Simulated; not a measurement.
# SbP (model cell, started as zinc blende): a soft mode frozen in

Aim: this structure of SbP (model cell, started as zinc blende) is to be tested for unstable modes, and one is followed downhill.

Method: DFT LDA, scalar-relativistic, plane waves, PAW.

This is a report of a sequence of runs, with most program output left out.

The structure was built from a prototype and need not be the compound's stable phase.

### 1. The starting structure

It takes space group F-43m (No. 216, cubic). Conventional cell: a = 6.158 Å, b = 6.158 Å, c = 6.158 Å, α = 90.00°, β = 90.00°, γ = 90.00°. Nearest to Sb lie 4 P at 2.67 Å. P has 4 Sb at 2.67 Å nearest. Farther neighbours are not listed.

### 2. The dispersion

The cell comes from relaxations at this level that are not shown. Stability and thermal properties need the whole zone. Linear response on a 4×4×4 q mesh gives force constants as far as a supercell of that size would.

The input, input.yaml:

```yaml
crystal:
  lattice:
    - [0.0, 3.0787780828, 3.0787780828]
    - [3.0787780828, 0.0, 3.0787780828]
    - [3.0787780828, 3.0787780828, 0.0]
  atoms:
    - { symbol: Sb, position: [0.0, 0.0, 0.0] }
    - { symbol: P, position: [0.25, 0.25, 0.25] }
kpoints:
  mp_grid: { grid: [12, 12, 12] }
hamiltonian:
  xc: lda
scf:
  occupations: { method: methfessel_paxton, width: 0.15 }
output:
  eigenvalues: true
phonons:
  method: dfpt
  qmesh: [4, 4, 4]
  temperatures: { t_max: 1000, t_step: 50 }
  qpath:
    path:
      - [[0.0, 0.0, 0.0], [-0.5, -0.5, 0.0], [-0.375, -0.375, 0.25]]
      - [[-0.375, 0.0, 0.375], [0.0, 0.0, 0.0], [0.0, 0.0, 0.5], [-0.5, -0.25, 0.25], [-0.5, -0.5, 0.0]]
    npoints: 10
```

The run is started by

```bash
dft run input.yaml --threads 4 --pin off --max-ram 7168MiB --backend cpu --events-out ev --progress --plain --runs-dir out
```

Run time: 3.6 min. Hardware: 4 threads of Arm Neoverse V2, shared host; peak memory 3.1 GiB; 14 min of CPU time.

This step gave:

| Property | Result |
| --- | --- |
| volume per atom | 29.18 Å³ |
| gap on the k-mesh | 0 eV |
| sum-rule residual before enforcement | 1.62e-5 eV/Å² |
| lowest frequency on the path | -77.77 cm⁻¹ |
| point group | -43m |
| highest frequency on the path or at a solved wavevector | 256.4 cm⁻¹ |
| highest optical mode at the zone centre (no LO-TO term) | 256.4 cm⁻¹ |
| lowest optical zone-centre mode | 256.4 cm⁻¹ |
| lowest mode on the q mesh (acoustic modes at Γ apart) | -77.08 cm⁻¹ |

Frequencies (cm⁻¹) solved at each irreducible wavevector; negative means imaginary. Frequencies by wavevector, by row:

```tsv
q in reciprocal lattice units	star	mode 1	mode 2	mode 3	mode 4	mode 5	mode 6
0 0 0	1	0	0	0	256.4	256.4	256.4
0 0 0.25	8	-41.2	-41.2	50.1	203.2	208.4	208.4
0 0 -0.5	4	-26.9	-26.9	87.4	156.7	191.8	191.8
0 0.25 0.25	6	-67.3	-67.3	69.8	162.2	162.2	210.1
0 0.25 -0.5	24	-65	-46.4	98.8	149.2	164.6	187.2
0 0.25 -0.25	12	-77.1	-45	95.2	162.7	176.6	201.5
0 -0.5 -0.5	3	-54	-54	84.2	84.2	89.4	165.1
0.25 -0.5 -0.25	6	-55.8	-35.8	105.5	165.1	168.1	183.7
```

Interpolated from a 4×4×4 q mesh. Phonon branches along the path, in cm⁻¹:

```tsv
point	branch 1	branch 2	branch 3	branch 4	branch 5	branch 6
Γ	0	0	0	256	256	256
halfway	-67	-67	70	162	162	210
X	-54	-54	84	84	89	165
halfway	-54	-41	88	100	125	173
U	-59	-22	100	130	168	189
jump to K	-59	-22	100	130	168	189
halfway	-69	-44	71	186	186	203
Γ	0	0	0	256	256	256
halfway	-41	-41	50	203	208	208
L	-27	-27	87	157	192	192
halfway	-63	-36	105	167	174	192
W	-56	-36	106	165	168	184
halfway	-55	-38	93	127	137	177
X	-54	-54	84	84	89	165
```

Symmetry leaves 8 wavevectors to solve. The lowest mode among them, the acoustic zeros apart, lies at q = (0, 0.25, -0.25) and is imaginary, 77.1i cm⁻¹, so the energy falls along it.

### 3. The mode frozen in, largest atomic shift 0 Å

The mode followed lies at q = (0, 0.25, -0.25) with frequency 77.1i cm⁻¹, the softest among the wavevectors solved. At small amplitude the distorted cell has space group no. 25 by a symmetry search on the positions. The undistorted cell that holds it gives the zero of energy on the same k mesh.

System of this step: SbP (model cell, started as zinc blende). Symmetry: F-43m, No. 216, cubic system. Conventional cell: a = 6.158 Å, b = 6.158 Å, c = 6.158 Å, α = 90.00°, β = 90.00°, γ = 90.00°. Nearest to Sb lie 4 P at 2.67 Å. Nearest to P lie 4 Sb at 2.67 Å. Farther neighbours are not listed.

The input, input.yaml:

```yaml
crystal:
  lattice:
    - [0.0, 3.0787780828, 3.0787780828]
    - [-6.1575561657, 0.0, 0.0]
    - [0.0, -6.1575561657, 6.1575561657]
  atoms:
    - { symbol: Sb, position: [0.0, 0.0, 0.0] }
    - { symbol: Sb, position: [0.0, 0.0, 0.5] }
    - { symbol: Sb, position: [0.5, 0.5, 0.25] }
    - { symbol: Sb, position: [0.5, 0.5, 0.75] }
    - { symbol: P, position: [0.5, 0.75, 0.0] }
    - { symbol: P, position: [0.5, 0.75, 0.5] }
    - { symbol: P, position: [0.0, 0.25, 0.25] }
    - { symbol: P, position: [0.0, 0.25, 0.75] }
kpoints:
  mp_grid: { grid: [8, 6, 4] }
hamiltonian:
  xc: lda
scf:
  occupations: { method: methfessel_paxton, width: 0.15 }
output:
  forces: true
  stress: true
  eigenvalues: true
```

Wall time 12 s (4 threads); peak memory 0.76 GiB; 45 s of CPU time.

This step gave:

```
pressure                         : 0.3043 GPa
energy from the undistorted cell : 0 meV/atom
```

The run ends at a pressure of 0.30 GPa.

### 4. The mode frozen in, largest atomic shift 0.45 Å

The atoms are moved along the unstable eigenvector, the largest shift by 0.45 Å, with the cell fixed.

input.yaml, the sections that differ from step 3:

```yaml
crystal:
  lattice:
    - [0.0, 3.0787780828, 3.0787780828]
    - [-6.1575561657, 0.0, 0.0]
    - [0.0, -6.1575561657, 6.1575561657]
  atoms:
    - { symbol: Sb, position: [0.0, 0.0, -0.0260167878] }
    - { symbol: Sb, position: [0.0, 0.0, 0.5260167878] }
    - { symbol: Sb, position: [0.5, 0.4423130433, 0.25] }
    - { symbol: Sb, position: [0.5, 0.5576869567, 0.75] }
    - { symbol: P, position: [0.5, 0.75, 0.0406405026] }
    - { symbol: P, position: [0.5, 0.75, 0.4593594974] }
    - { symbol: P, position: [0.0, 0.1769190588, 0.25] }
    - { symbol: P, position: [0.0, 0.3230809412, 0.75] }
# kpoints, hamiltonian, scf, output: as in step 3
```

The job ended after 13 s (4 threads; peak memory 0.77 GiB; 51 s of CPU time).

Numbers from this step:

| Property | Result |
| --- | --- |
| pressure | -2.506 GPa |
| energy from the undistorted cell | -36.50 meV/atom |

The energy, extrapolated to zero smearing, is -36.50 meV/atom against the undistorted cell.

The run ends at a pressure of -2.51 GPa, with forces up to 0.61 eV/Å.

### 5. Energy along the mode, all amplitudes (two of the runs are shown above)

An imaginary frequency means negative curvature, so the energy should fall and then rise again as anharmonic terms take over.

Numbers from this step:

| Quantity | Value |
| --- | --- |
| depth at the lowest point sampled | 36.50 meV/atom |
| largest atomic shift at that point | 0.45 Å |

The energy from the parent by largest atomic shift:

```tsv
largest atomic shift (Å)	energy from the parent (meV/atom)
0.000	0
0.040	-0.891
0.080	-3.34
0.140	-8.91
0.220	-17.9
0.320	-28.4
0.450	-36.5
0.600	-31.4
```

Displacement at unit largest shift by atom:

```tsv
atom	x (Å)	y (Å)	z (Å)	size
Sb1	0.00	0.36	-0.36	0.50
Sb2	0.00	-0.36	0.36	0.50
Sb3	0.79	0.00	0.00	0.79
Sb4	-0.79	0.00	0.00	0.79
P5	0.00	-0.56	0.56	0.79
P6	0.00	0.56	-0.56	0.79
P7	1.00	0.00	0.00	1.00
P8	-1.00	0.00	0.00	1.00
```

The lowest of the steps tried is at 0.45 Å, 36.5 meV/atom below the parent; the bottom of the well need not coincide with a step.

### 6. Relaxation from the frozen mode

Starting from the lowest point found, all atoms and the cell are let go, so that strain and other modes of the same symmetry can join in.

input.yaml: that of step 4 with these lines changed.

```diff
@@ -24 +24,6 @@
   eigenvalues: true
+relax:
+  adjacent_minimum: "off"
+  f_tol: 0.002
+  max_steps: 120
+  cell: { stress_tol: 0.03 }
```

It took 5.9 min on 4 threads; peak memory 0.83 GiB.

Relaxation path (22 of 26):

```tsv
step	energy less that of the first step (eV)	largest force component (eV/Å)	pressure (GPa)	volume (Å³)
1	0.0000	0.6134	-2.51	233.47
2	-0.2933	0.3099	0.36	216.26
3	-0.5485	0.2963	-0.48	209.16
5	-0.7725	0.3561	-0.02	196.74
6	-0.7859	0.9932	0.86	198.40
7	-0.8439	0.0940	-0.26	200.94
8	-0.8807	0.2012	-0.11	200.44
9	-0.9480	0.2008	0.06	199.74
11	-1.1488	0.3069	0.14	200.26
12	-1.1156	0.5759	0.25	201.00
13	-1.1884	0.0951	-0.18	201.50
14	-1.1878	0.1719	0.16	200.34
15	-1.1913	0.0221	0.02	201.23
16	-1.1915	0.0076	-0.01	201.24
18	-1.1915	0.0012	0.00	201.22
19*	-1.2188	0.0011	0.23	201.22
20	-1.2154	0.1905	-0.36	202.97
21	-1.2253	0.0162	-0.01	202.67
22	-1.2259	0.0098	0.01	202.81
24	-1.2259	0.0048	0.00	202.98
25	-1.2259	0.0019	0.00	203.02
26*	-1.2265	0.0019	0.00	203.02
```

Relaxation steps marked * repeat the geometry before them on a plane-wave basis chosen anew for their cell, so energy and pressure can jump there. Other such steps can lie between the rows shown. Relaxation steps 12, 14, 20 were tried and not accepted.

The run keeps the 4 symmetry operations that it works with, so distortions that break them were not tested.

```tsv
cell as run	before	after	change
a (Å)	4.354	3.668	-15.8 %
b (Å)	6.158	7.386	+20.0 %
c (Å)	8.708	7.494	-13.9 %
volume (Å³/atom)	29.18	25.38	-13.0 %
```

The atoms that moved most (Å, as changes of fractional coordinates times the final cell):

```tsv
atom	dx	dy	dz	length
P6	-0.064	0.246	-0.246	0.354
P5	-0.064	-0.246	0.246	0.354
P8	-0.265	0.000	0.000	0.265
Sb3	0.251	0.000	0.000	0.251
Sb4	-0.218	0.000	0.000	0.218
Sb2	0.161	-0.031	0.031	0.167
Sb1	0.161	0.031	-0.031	0.167
P7	0.035	0.000	0.000	0.035
```

This step gave:

```yaml
pressure: 0.004610 GPa
volume_per_atom: 25.38 Å³
```

The distorted start has space group Pmm2; the relaxation ends in Pmm2.

### 7. The new phase in its own primitive cell

The relaxed structure is symmetrised, reduced to its primitive cell and relaxed tightly, as its phonons need.

The input, input.yaml:

```yaml
crystal:
  lattice:
    - [3.6676877816, 0.0, 0.0]
    - [0.0, 7.4944917223, 0.0]
    - [0.0, 0.0, 7.38598903]
  atoms:
    - { symbol: Sb, position: [0.0, 0.7182084508, 0.0218628712] }
    - { symbol: Sb, position: [0.0, 0.2817915492, 0.0218628712] }
    - { symbol: Sb, position: [0.5, 0.0, 0.5917239715] }
    - { symbol: Sb, position: [0.5, 0.5, 0.4128296346] }
    - { symbol: P, position: [0.5, 0.8370877672, 0.2413741218] }
    - { symbol: P, position: [0.5, 0.1629122328, 0.2413741218] }
    - { symbol: P, position: [0.0, 0.0, 0.8278810645] }
    - { symbol: P, position: [0.0, 0.5, 0.6410913434] }
kpoints:
  mp_grid: { grid: [8, 4, 4] }
hamiltonian:
  xc: lda
scf:
  occupations: { method: methfessel_paxton, width: 0.15 }
output:
  forces: true
  stress: true
  eigenvalues: true
relax:
  adjacent_minimum: "off"
  f_tol: 0.001
  max_steps: 60
  cell: { stress_tol: 0.01 }
```

Elapsed: 4.9 min, on 4 threads; peak memory 0.71 GiB; 19 min of CPU time.

The steps of the relaxation (22 of 32):

```tsv
step	energy less that of the first step (eV)	largest force component (eV/Å)	pressure (GPa)	volume (Å³)
1	0.0000	0.0519	0.00	203.02
2	-0.0008	0.0595	-0.09	203.57
4	-0.0030	0.0394	0.05	203.18
5	-0.0038	0.0482	0.05	203.46
7	-0.0053	0.0282	-0.02	204.93
8	-0.0055	0.0143	0.06	205.29
10	-0.0050	0.0935	-0.10	207.75
11	-0.0059	0.0281	-0.06	206.48
13	-0.0066	0.0199	0.01	206.93
14	-0.0069	0.0070	0.00	206.95
16	-0.0134	0.0772	0.01	208.55
17	-0.0511	0.1113	0.28	210.83
19	-0.0419	0.6094	-0.49	210.70
20	-0.1163	0.0674	-0.31	213.85
22	-0.1227	0.0118	0.02	212.20
23	-0.1227	0.0100	-0.02	212.39
25	-0.1227	0.0014	0.00	212.35
26	-0.1227	0.0005	0.00	212.33
28	-0.1284	0.0031	0.00	212.64
29	-0.1284	0.0021	0.00	212.66
31	-0.1284	0.0004	0.00	212.63
32*	-0.1285	0.0004	0.00	212.63
```

Relaxation steps marked * repeat the geometry before them on a plane-wave basis chosen anew for their cell, so energy and pressure can jump there. Other such steps can lie between the rows shown. Relaxation steps 13, 19 were tried and not accepted.

Forces are held to the 4 operations that the run works with; a distortion that breaks them can't arise in this run.

```tsv
conventional cell, symmetrised	before	after	change
a (Å)	3.668	3.680	+0.3 %
b (Å)	7.494	7.189	-4.1 %
c (Å)	7.386	8.038	+8.8 %
volume (Å³/atom)	25.38	26.58	+4.7 %
```

The atoms that moved most (Å, as changes of fractional coordinates times the final cell):

```tsv
atom	dx	dy	dz	length
Sb4	0.000	0.000	0.764	0.764
P8	0.000	0.000	0.576	0.576
P6	0.000	-0.090	-0.322	0.334
P5	0.000	0.090	-0.322	0.334
P7	0.000	0.000	-0.264	0.264
Sb1	0.000	0.051	-0.152	0.160
Sb2	0.000	-0.051	-0.152	0.160
Sb3	0.000	0.000	-0.129	0.129
```

The relaxed structure:

```cif
data_structure
_symmetry_space_group_name_H-M 'P 1'
_symmetry_Int_Tables_number 1
_cell_length_a 3.6798
_cell_length_b 7.1891
_cell_length_c 8.0376
_cell_angle_alpha 90.000
_cell_angle_beta 90.000
_cell_angle_gamma 90.000
_cell_volume 212.63
loop_
_atom_site_label
_atom_site_type_symbol
_atom_site_fract_x
_atom_site_fract_y
_atom_site_fract_z
_atom_site_occupancy
Sb1 Sb 0.00000 0.72530 0.00294 1
Sb2 Sb 0.00000 0.27470 0.00294 1
Sb3 Sb 0.50000 0.00000 0.57570 1
Sb4 Sb 0.50000 0.50000 0.50791 1
P5 P 0.50000 0.84967 0.20132 1
P6 P 0.50000 0.15033 0.20132 1
P7 P 0.00000 0.00000 0.79507 1
P8 P 0.00000 0.50000 0.71279 1
```

This step gave:

- pressure: -2.98e-4 GPa
- volume per atom: 26.58 Å³

The largest force component left is 0.40 meV/Å and the pressure is 0.000 GPa, within the tolerances set. The cell now holds 26.58 Å³/atom.

### 8. Modes of the new phase, k-mesh 8×4×4

A relaxed structure may still be a saddle point, so its zone-centre modes are computed. No field response is asked, since the mesh shows no gap.

The input, input.yaml:

```yaml
crystal:
  lattice:
    - [3.6798033399, 0.0, 0.0]
    - [0.0, 7.1891379682, 0.0]
    - [0.0, 0.0, 8.0376137774]
  atoms:
    - { symbol: Sb, position: [0.0, 0.7252956244, 0.0029449134] }
    - { symbol: Sb, position: [0.0, 0.2747043756, 0.0029449134] }
    - { symbol: Sb, position: [0.5, 0.0, 0.5756991881] }
    - { symbol: Sb, position: [0.5, 0.5, 0.5079061842] }
    - { symbol: P, position: [0.5, 0.8496713945, 0.201322276] }
    - { symbol: P, position: [0.5, 0.1503286055, 0.201322276] }
    - { symbol: P, position: [0.0, 0.0, 0.7950729108] }
    - { symbol: P, position: [0.0, 0.5, 0.7127873382] }
kpoints:
  mp_grid: { grid: [8, 4, 4] }
hamiltonian:
  xc: lda
scf:
  occupations: { method: methfessel_paxton, width: 0.15 }
output:
  eigenvalues: true
phonons:
  method: dfpt
```

Run time: 4 min. Hardware: 4 threads; peak memory 2 GiB.

This step gave:

- sum-rule residual before enforcement: 6.25e-5 eV/Å²
- point group: mm2
- highest optical mode at the zone centre (no LO-TO term): 403.8 cm⁻¹
- lowest optical zone-centre mode: -69.34 cm⁻¹

Patterns of degenerate modes are one choice out of their space. Modes at Γ, with each element's share of the kinetic energy (negative means imaginary):

```tsv
mode	frequency (cm⁻¹)	symmetry	Sb %	P %
1	-69.3	B2	95	5
2	-31.9	B1	78	22
3	0.0	acoustic	80	20
4	0.0	acoustic	80	20
5	0.0	acoustic	80	20
6	25.3	B2	88	12
7	35.9	B2	75	25
8	41.8	B1	83	17
9	47.2	A2	86	14
10	63.9	A1	88	12
11	95.3	A1	82	18
12	134.4	B2	19	81
13	141.4	A1	99	1
14	164.9	B2	12	88
15	214.0	A1	26	74
16	233.5	B2	20	80
17	233.8	B1	23	77
18	268.8	B1	17	83
19	271.6	A2	14	86
20	275.1	B2	12	88
21	296.4	A1	7	93
22	302.2	B1	20	80
23	323.7	A1	17	83
24	403.8	A1	0	100
```

Displacements in mode 1 (-69.3 cm⁻¹), the largest set to 1:
```
Sb1  0.00 -0.16 -0.10
Sb2  0.00 -0.16  0.10
Sb3  0.00 -0.53  0.00
Sb4  0.00  1.00  0.00
P5   0.00  0.00 -0.20
P6   0.00  0.00  0.20
P7   0.00 -0.15  0.00
P8   0.00 -0.45  0.00
```

Displacements in mode 14 (164.9 cm⁻¹), the largest set to 1:
```
Sb1  0.00 -0.09 -0.08
Sb2  0.00 -0.09  0.08
Sb3  0.00 -0.07  0.00
Sb4  0.00  0.03  0.00
P5   0.00 -0.10 -0.07
P6   0.00 -0.10  0.07
P7   0.00  0.06  0.00
P8   0.00  1.00  0.00
```

Before it was imposed, the acoustic sum rule was missed by 6.2e-5 eV/Å². Small misses are needed for a sound result but don't prove that mesh and cutoff are converged. The lowest optical mode is imaginary, 69.3i cm⁻¹, so the energy falls along it.

### 9. Results

| Quantity | Value |
| --- | --- |
| unstable mode of the parent | q = (0, 0.25, -0.25), 77i cm⁻¹ |
| depth at the lowest point sampled | 36.5 meV/atom |
| largest atomic shift at that point | 0.45 Å |
| space group reached (within 0.01 Å) | Pmm2 |
| energy gained over the parent (first relaxation, on the mesh of the frozen mode) | 190 meV/atom |
| volume per atom, phase reached | 26.6 Å³ |
| lowest optical zone-centre mode, phase reached | -69.3 cm⁻¹ |
| highest optical mode at the zone centre (no LO-TO term), phase reached | 404 cm⁻¹ |

What this shows: Along this mode the structure falls into Pmm2, 190 meV/atom below the parent. At the parent's cell the well is 36.50 meV/atom deep on the steps tried, with its lowest point at a shift of 0.45 Å. Relaxing atoms and cell changes the gain by +153.56 meV/atom against the lowest step (energies at zero smearing). Most of the total comes from this relaxation. The new phase still has an imaginary mode at the zone centre of its cell, so it is a saddle point on the way to a lower structure. Of the 3 patterns followed to their end from this parent, this one ends 186 meV/atom above the lowest, P6_3/mmc. Each path keeps the symmetry of its pattern, so a lower phase may lie along a pattern not tried. With no gap, or one that is small against the smearing, the frequencies hang on the k mesh and the smearing, most of all near Kohn anomalies. The volume moved by more than a tenth on the k mesh of the start, so the energy gain is rough. Spin-orbit coupling is left out, which can matter for the heavy elements here. A phonon run warned that its eigensolver left some bands unconverged in a pass. The starting cell was built on a prototype and not taken from a measurement, so the phase need not exist.

[Logs are printed without paths, hosts, clocks, repeated set-up lines and the standing remarks that a program may print on its own settings, such as how far it seeks lower states.]

[Hosts, paths, dates, database ids (printed as entryN), source tags and the programs' standing remarks are cut or masked in the printed files.]
